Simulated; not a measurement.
# Simulated STM of Cr monolayer on Ir(100), started antiferromagnetic, part 3 of 5

What would an STM show on Cr monolayer on Ir(100), started antiferromagnetic at several biases?

Plane-wave DFT, PBE, built-in PAW (the session's first sound run).

So far, work function, upper face (eV): step 2 (relaxing the slab) 4.44.

### 3. Band densities for the images (continued)

Level of this step: plane-wave DFT, PBE, built-in PAW; Tersoff-Hamann images.

Projected DOS per atom over height of the atomic layer and energy from the Fermi level. Layers: Ir2 Ir2 Ir2 Ir2 Cr2 from below.

Values in states/eV, 22 rows by 5 columns, each cell a mean:
```
0.12 0.13 0.18 0.16 0.23
0.18 0.23 0.22 0.31 0.42
0.19 0.26 0.19 0.37 0.75
0.16 0.22 0.18 0.44 1.57
0.36 0.34 0.35 0.88 4.71
0.26 0.24 0.29 0.35 1.03
0.61 0.61 0.66 0.47 0.77
1.54 1.70 1.36 0.91 1.17
1.23 1.21 1.16 0.82 1.31
1.26 0.94 0.97 0.89 1.16
1.81 1.00 0.88 1.11 1.65
1.88 1.09 1.02 1.22 3.04
1.70 0.89 1.10 0.90 2.44
1.36 0.93 0.95 0.73 0.94
1.89 0.97 1.16 1.18 0.85
1.95 0.78 0.98 1.31 0.83
0.95 0.65 1.03 1.21 0.61
1.79 1.74 1.97 1.26 0.89
1.35 1.45 1.60 1.87 0.59
0.90 0.95 1.20 1.26 0.34
1.03 1.21 1.07 1.68 0.41
0.96 1.09 0.91 1.81 0.57
```
Columns: height of the atomic layer (Å) from 8.5 to 16.1 (not evenly spaced); rows upwards: energy from the Fermi level (eV) from -4.97 to 3.92.

Site moment by atom:

```tsv
atom	site moment (μB)
Ir1	-0.04
Ir2	0.04
Ir3	0.00
Ir4	0.00
Ir5	0.07
Ir6	-0.07
Ir7	0.00
Ir8	0.00
Cr9	2.69
Cr10	-2.69
```

Spin density in the ca plane at fractional y = 0.000, with atoms of Ir and Cr within 0.2 Å of it.

Values in e/Å³, 6 rows by 16 columns, each cell a mean:
```
0.0 0.0 0.0 0.0 0.0 0.0 0.0 0.0 0.7 1.0 0.0 0.0 0.0 0.0 0.0 0.0
0.0 0.0 0.0 0.0 0.0 0.0 0.0 0.0 0.1 0.1 0.0 0.0 0.0 0.0 0.0 0.0
0.0 0.0 0.0 0.0 0.0 0.0 0.0 0.0 0.0 0.0 0.0 0.0 0.0 0.0 0.0 0.0
0.0 0.0 0.0 0.0 0.0 0.0 0.0 0.0 0.0 0.0 0.0 0.0 0.0 0.0 0.0 0.0
0.0 0.0 0.0 0.0 0.0 0.0 0.0 0.0 0.1 0.2 0.0 0.0 0.0 0.0 0.0 0.0
0.0 0.0 0.0 0.0 0.0 0.0 0.0 0.0 1.0 1.6 0.1 0.0 0.0 0.0 0.0 0.0
```
Columns run along c (16.0 Å, from fractional 0.29 to 0.94 of the cell), rows up along a (3.8 Å). Atoms in or near the plane, at fractional coordinates: Ir at (0.34, 0.00), Ir at (0.42, 0.50), Ir at (0.50, 0.00), Ir at (0.58, 0.50), Cr at (0.65, 0.00).

Band density in the ca plane at fractional y = 0.000, with atoms of Ir and Cr within 0.2 Å of it.

Ten steps, logarithmic in the rise over the least value, from '0' (0.000 Å⁻³) to '9' (0.058 Å⁻³), each cell a mean:
```
35777741000257776310012799732100000000000000
34677631222246774212223555542110000000000000
23444323564224442245643223332110000000000000
12211125776411111467764212222110000000000000
11100135665410002577775201222110000000000000
11110135676410002467765201222110000000000000
22332224676322322356754212332110000000000000
24566422443235653224433333432110000000000000
35778741111257775311113677642110000000000000
35677751000257766310002799721100000000000000
```
Columns run along c (16.0 Å, from fractional 0.29 to 0.94 of the cell), rows up along a (3.8 Å). Atoms in or near the plane, at fractional coordinates: Ir at (0.34, 0.00), Ir at (0.42, 0.50), Ir at (0.50, 0.00), Ir at (0.58, 0.50), Cr at (0.65, 0.00).

Band density in the ca plane at fractional y = 0.000, with atoms of Ir and Cr within 0.2 Å of it.

Ten steps, logarithmic in the rise over the least value, from '0' (0.00 Å⁻³) to '9' (0.48 Å⁻³), each cell a mean:
```
46777852000256665311113799742100000000000000
35677631222235664222323566542100000000000000
23444323554223432235643223332110000000000000
11222135676421111357764212322110000000000000
11111146666531002466665212222110000000000000
11111146666521112467765212222110000000000000
12333224665322221256753222332110000000000000
34566422343234553224433344432110000000000000
46777742111246765311123677642100000000000000
47778863000256666411013799732100000000000000
```
Columns run along c (16.0 Å, from fractional 0.29 to 0.94 of the cell), rows up along a (3.8 Å). Atoms in or near the plane, at fractional coordinates: Ir at (0.34, 0.00), Ir at (0.42, 0.50), Ir at (0.50, 0.00), Ir at (0.58, 0.50), Cr at (0.65, 0.00).

By hand: a state at energy E under a flat barrier decays with κ = 0.512 √(barrier in eV) Å⁻¹. For the window at +0.05 V the mean barrier is 4.44 − (+0.03) = 4.42 eV, so κ = 1.08 Å⁻¹ for states at the zone centre; the fit gives 1.03 Å⁻¹. It is smaller, as where the barrier has not reached its full height so near the surface.

Over the biases and setpoints the corrugation runs from 0.0015 to 0.093 Å.

### 4. Another functional: hamiltonian.xc = "r2scan"

This step: plane-wave DFT, r2SCAN, built-in PAW; Tersoff-Hamann images, but for the change named below.

The geometry is kept and the functional is r2SCAN; other changes against the main runs: but for the change named below files and cutoff 420 → 500.

File input.yaml:

```yaml
crystal:
  lattice:
    - [3.84, 0.0, 0.0]
    - [0.0, 3.84, 0.0]
    - [0.0, 0.0, 24.6636595745]
  atoms:
    - { symbol: Ir, position: [0.0, 0.0, 0.3446366089] }
    - { symbol: Ir, position: [0.5, 0.5, 0.3446366089] }
    - { symbol: Ir, position: [0.0, 0.5, 0.4224839371] }
    - { symbol: Ir, position: [0.5, 0.0, 0.4224839371] }
    - { symbol: Ir, position: [0.0, 0.0, 0.5005245886] }
    - { symbol: Ir, position: [0.5, 0.5, 0.5005245884] }
    - { symbol: Ir, position: [0.0, 0.5, 0.5815043366] }
    - { symbol: Ir, position: [0.5, 0.0, 0.5815043366] }
    - { symbol: Cr, position: [0.0, 0.0, 0.65323807], spin: 3.0 }
    - { symbol: Cr, position: [0.5, 0.5, 0.6532380712], spin: -3.0 }
magnetization:
  spin_polarized: true
kpoints:
  mp_grid: { grid: [16, 16, 1] }
hamiltonian:
  xc: r2scan
scf:
  occupations: { method: fermi_dirac, width: 0.05 }
  convergence: { dr2_threshold: 1.0e-09 }
  n_extra_bands: 22
efield:
  axis: 3
  dipole_correction: true
  ramp_position: 0.97
  ramp_width: 0.06
output:
  band_densities: [{ e_range: [-0.4, 0] }, { e_range: [0, 0.4] }]
  write_potential: true
  write_density: true
  volumetric_format: npy
```

Command:

```sh
dft run input.yaml --threads 4 --pin off --max-ram 12288MiB --backend cpu --events-out ev --progress --plain --runs-dir out
```

Numbers of over 12 decimals in the logs are rounded to 6 here.

Output:

```text
[...]
Crystal: 10 atoms, lattice volume = 363.680 Å³
Basis set: ecut = 500 eV, 9125 PW (Γ), exchange–correlation on 120×120×720 points (64 copies of the dense FFT grid, shifted against one another)
Bands: 104, of which v1, the nominal top of the filled ones, is band 82 counted from 1 (81 counted from 0)
Symmetry: 8 space group operations
k-points: 45 of 256
[...]
Starting moments: Σ|m| = 6 μB on 2 of 10 sites
[...]
SCF iter   1: F=—  HF=-102352.732463 eV  |F-HF|=—  |Δ(HF+E_count)|=         —  Δρ=3.20e-2 (↑3.20e-2 ↓3.20e-2)  dr2=5.16e1  dr2_τ=2.16e-1  dr2_m=7.50e-2  M=0.000 μB ∫|m|=5.548 μB  β_m=0.30  ethr=3.10e-3  p=0.000 e·Å  D=3.68e-8 V/Å  ΔV_dip=-0.00 eV  dr2_dipole=1.14e1  V_vac-E_F(+/−)=6.85/6.85 eV  ⟨swp⟩=7.8  Hψ=39512  notcnv=0  defer=305
[...]
SCF iter  26: F=-102350.229997 eV  HF=-102350.229997 eV  |F-HF|=8.73e-11  |Δ(HF+E_count)|=  1.75e-10  Δρ=3.47e-8 (↑3.47e-8 ↓3.28e-8)  dr2=1.32e-10  dr2_τ=6.61e-13  dr2_m=3.19e-13  M=0.000 μB ∫|m|=7.733 μB  ethr=1.00e-12  p=0.098 e·Å  D=4.86e-2 V/Å  ΔV_dip=-1.20 eV  dr2_dipole=1.62e-12  V_vac-E_F(+/−)=4.37/5.57 eV  ⟨swp⟩=4.1  Hψ=22743  notcnv=0
SCF 1 converged in 26 iterations: F = -102350.229997 eV  dr2 = 1.32e-10
[...]
this state was not tested for a lower state beside it, because the mixer in use, unlike msr1, does not test its closes by its own steps (another_mixer; see scf.mixing.algorithm and scf.lower_state_search)
SCF converged after 26 iterations
an eigenvalue changed by more than its tolerance at an iteration that met the thresholds in force, so the SCF went on 2 times, its first undamped step at iteration 23: the last check found none over its tolerance
Magnetization: 0.0000 μB (82.0000 up, 82.0000 down)
Absolute magnetization: 7.7638 μB (∫|ρ↑−ρ↓|, with the PAW one-centre terms)
[...]
Per-site moments (μB) at R_I (Å): [(-0.064331, 1.120057), (0.064332, 1.120057), (4.330305456950842e-8, 1.120057), (4.330305454743458e-8, 1.120057), (0.101592, 1.120057), (-0.101593, 1.120057), (-1.1206920514745959e-8, 1.076975), (-1.1206920560591642e-8, 1.076975), (3.170313, 1.076975), (-3.170313, 1.076975)]
Free energy (F): -102350.229997 eV
[...]
Internal energy: -102350.147187 eV  (E = F + TS)
E sigma→0 (E₀):  -102350.188592 eV
Entropy (-TS):   -0.082810 eV (-8.281 meV/atom)
Fermi energy:    6.108594 eV
Dipole field:    D = 0.048633 V/Å  (p = 0.097745 e·Å, saw-weighted, corrected)
Work function:   Φ+ = 4.3696 eV   Φ− = 5.5691 eV
[...]
--- Band table (eV; the first three rows and the last of 90) ---
  k-point 0 ↑: bands = [... 78 lower, 6.5008, 6.5292, 6.5407, 6.6771, 6.9307, 7.1414, 7.2254, 7.2254, ... 18 higher]
  k-point 1 ↑: bands = [... 78 lower, 6.4822, 6.4950, 6.5530, 6.7157, 6.9118, 7.0714, 7.0989, 7.2016, ... 18 higher]
  k-point 2 ↑: bands = [... 78 lower, 6.2552, 6.4062, 6.4730, 6.5007, 6.8103, 6.8267, 6.9731, 7.2383, ... 18 higher]
  k-point 44 ↓: bands = [... 78 lower, 5.7479, 5.7479, 6.2931, 6.3497, 6.3497, 6.5972, 6.8492, 6.8492, ... 18 higher]
--- Band densities, each state counted as filled ---
  window                                       electrons  max residual (eV)  cut levels
  e_range: [-0.4, 0]                 2.308594 + 2.308594             3.4e-6           0
  e_range: [0, 0.4]                  1.964844 + 1.964844             1.2e-5           0
```

Wall time 5.5 min (4 threads of Intel Xeon Platinum 8375C at 2.90GHz (Ice Lake), shared host); peak memory 5 GiB.

Numbers from this step:

| Property | Result |
| --- | --- |
| energy at zero smearing | -102350.1886 eV |
| work function, upper face | 4.370 eV |
| work function, lower face | 5.569 eV |
| dipole along the normal | 0.09774 e·Å |
| decay constant at -0.4 V | 1.144 Å⁻¹ |
| decay constant at +0.4 V | 1.055 Å⁻¹ |
| step between the vacuum levels | -1.199 eV |

Tip height over the top atom over a1 and a2. Constant current at the density 3.070e-04 e/Å^3, sample bias -0.4 V.

Ten even steps from '_' (2.940 Å) to '@' (3.038 Å), each cell a mean:
```
______..::--==++**##%%%%@@@@@@@@@@@@@@%%%%##**++==--::..____
......::--====++**##%%%%@@@@@@@@@@@@@@%%%%##**++====--::....
::::::----==++****####%%%%%%%%%%%%%%%%%%####****++==----::::
----======++++****##########%%%%%%##########****++++======--
++++++++++**********######################**********++++++++
************************++++++++++++++**********************
##############******++++==============++++******############
%%%%%%%%%%####****++====----::::::----====++****####%%%%%%%%
@@@@@@%%%%%%##**++++==--::..........::--==++++**##%%%%%%@@@@
@@@@@@@@%%%%##**++==--::....______....::--==++**##%%%%@@@@@@
@@@@@@@@%%%%##**++==--::..__________..::--==++**##%%%%@@@@@@
@@@@@@@@%%%%##**++==--::..__________..::--==++**##%%%%@@@@@@
@@@@@@@@%%%%##**++====--::..........::--====++**##%%%%@@@@@@
%%%%%%%%%%####****++==----::::::::::----==++****####%%%%%%%%
%%%%##########****++++======------======++++****##########%%
############**********++++++++++++++++++**********##########
++++++++**********************************************++++++
========++++******##########################******++++======
::::----====++****####%%%%%%%%%%%%%%%%%%####****++====----::
......::--==++++**##%%%%%%@@@@@@@@@@%%%%%%##**++++==--::....
____....::--==++**##%%%%@@@@@@@@@@@@@@%%%%##**++==--::....__
______..::--==++**##%%%%@@@@@@@@@@@@@@%%%%##**++==--::..____
```
Columns: a1 from 0 to 0.967; rows upwards: a2 from 0 to 0.967.

Tip height over the top atom over a1 and a2. Constant current at the density 3.070e-04 e/Å^3, sample bias -0.4 V, tip polarisation 0.4 along the up spin.

Ten even steps from '0' (2.93 Å) to '9' (3.04 Å), each cell a mean:
```
223345667889999999998876654332
333445677888999999988877654433
444556677788888888888777665544
555566677777777777777777666555
666667777777766666777777776666
777777776666555555566667777777
888887776655444344455667778888
998888766544332223344566788889
999988765443211111234456788999
999988765432100000123456788999
999988765432100000123456788999
999988765432100000123456788999
999988765433211111233456788999
999888766543322222334566788899
888887776554443334445567778888
777777776665555555556667777777
666777777766666666666777777766
555666677777777777777777666655
444556677788888888888777665544
333455677888999999988877655433
223345667889999999998876654332
223345667889999999998876654332
```
Columns: a1 from 0 to 0.967; rows upwards: a2 from 0 to 0.967.

Tip height over the top atom over a1 and a2. Constant current at the density 3.023e-04 e/Å^3, sample bias +0.4 V.

Ten even steps from '0' (2.985 Å) to '9' (3.005 Å), each cell a mean:
```
001235678889888888898887653210
112345678899988888999887654321
333456789999998889999998765433
555678899999988888999999887655
667788999999888888899999988776
778889999988777677788999998887
888999999887665556678899999988
889999998876543334567889999998
889999987654322122345678999998
888898887653210001235678889888
888888877543210001234577888888
888898887653210001235678889888
888999887654321112345678899988
889999998765433333456789999998
888999999887655555678899999988
888899999988776667788999999888
677788999998887778889999988777
556678899999988888999999887665
334567889999998889999998876543
122345678999998889999987654322
001235678889888888898887653210
001234577888888888888877543210
```
Columns: a1 from 0 to 0.967; rows upwards: a2 from 0 to 0.967.

Tip height over the top atom over a1 and a2. Constant current at the density 3.023e-04 e/Å^3, sample bias +0.4 V, tip polarisation 0.4 along the up spin.

Values in Å, 12 rows by 16 columns, each cell a mean:
```
3.019 3.019 3.019 3.018 3.015 3.011 3.006 3.003 3.002 3.004 3.008 3.013 3.017 3.019 3.019 3.019
3.019 3.019 3.018 3.016 3.012 3.007 3.001 2.998 2.997 2.999 3.004 3.010 3.015 3.018 3.019 3.019
3.018 3.017 3.015 3.011 3.006 2.999 2.992 2.987 2.986 2.989 2.995 3.002 3.008 3.013 3.016 3.018
3.013 3.012 3.009 3.004 2.996 2.988 2.980 2.974 2.973 2.976 2.984 2.992 3.000 3.007 3.011 3.013
3.007 3.005 3.001 2.995 2.986 2.976 2.966 2.960 2.958 2.962 2.971 2.981 2.991 2.998 3.003 3.006
3.003 3.001 2.997 2.990 2.981 2.969 2.959 2.952 2.950 2.955 2.964 2.975 2.985 2.994 2.999 3.003
3.004 3.003 2.998 2.991 2.982 2.971 2.961 2.954 2.952 2.957 2.966 2.976 2.987 2.995 3.001 3.004
3.009 3.008 3.004 2.998 2.990 2.980 2.971 2.965 2.963 2.967 2.975 2.985 2.994 3.001 3.006 3.009
3.016 3.014 3.012 3.007 3.000 2.993 2.985 2.980 2.979 2.982 2.989 2.996 3.004 3.010 3.013 3.015
3.019 3.018 3.017 3.014 3.009 3.003 2.996 2.992 2.991 2.994 2.999 3.006 3.011 3.016 3.018 3.019
3.019 3.019 3.019 3.017 3.014 3.009 3.004 3.000 2.999 3.002 3.006 3.011 3.016 3.018 3.019 3.019
3.019 3.019 3.019 3.019 3.016 3.012 3.007 3.003 3.003 3.005 3.009 3.014 3.018 3.019 3.019 3.019
```
Columns: a1 from 0 to 0.967; rows upwards: a2 from 0 to 0.967.

Site moment by atom:

```tsv
atom	site moment (μB)
Ir1	-0.06
Ir2	0.06
Ir3	0.00
Ir4	0.00
Ir5	0.10
Ir6	-0.10
Ir7	0.00
Ir8	0.00
Cr9	3.17
Cr10	-3.17
```

The work function comes to 4.37 eV, -0.07 eV from the first level.

[end of part 3 of 5]

[Logs are printed without paths, hosts, clocks, repeated set-up lines and the standing remarks that a program may print on its own settings, such as how far it seeks lower states.]

[Hosts, paths, dates, database ids (printed as entryN), source tags and the programs' standing remarks are cut or masked in the printed files.]
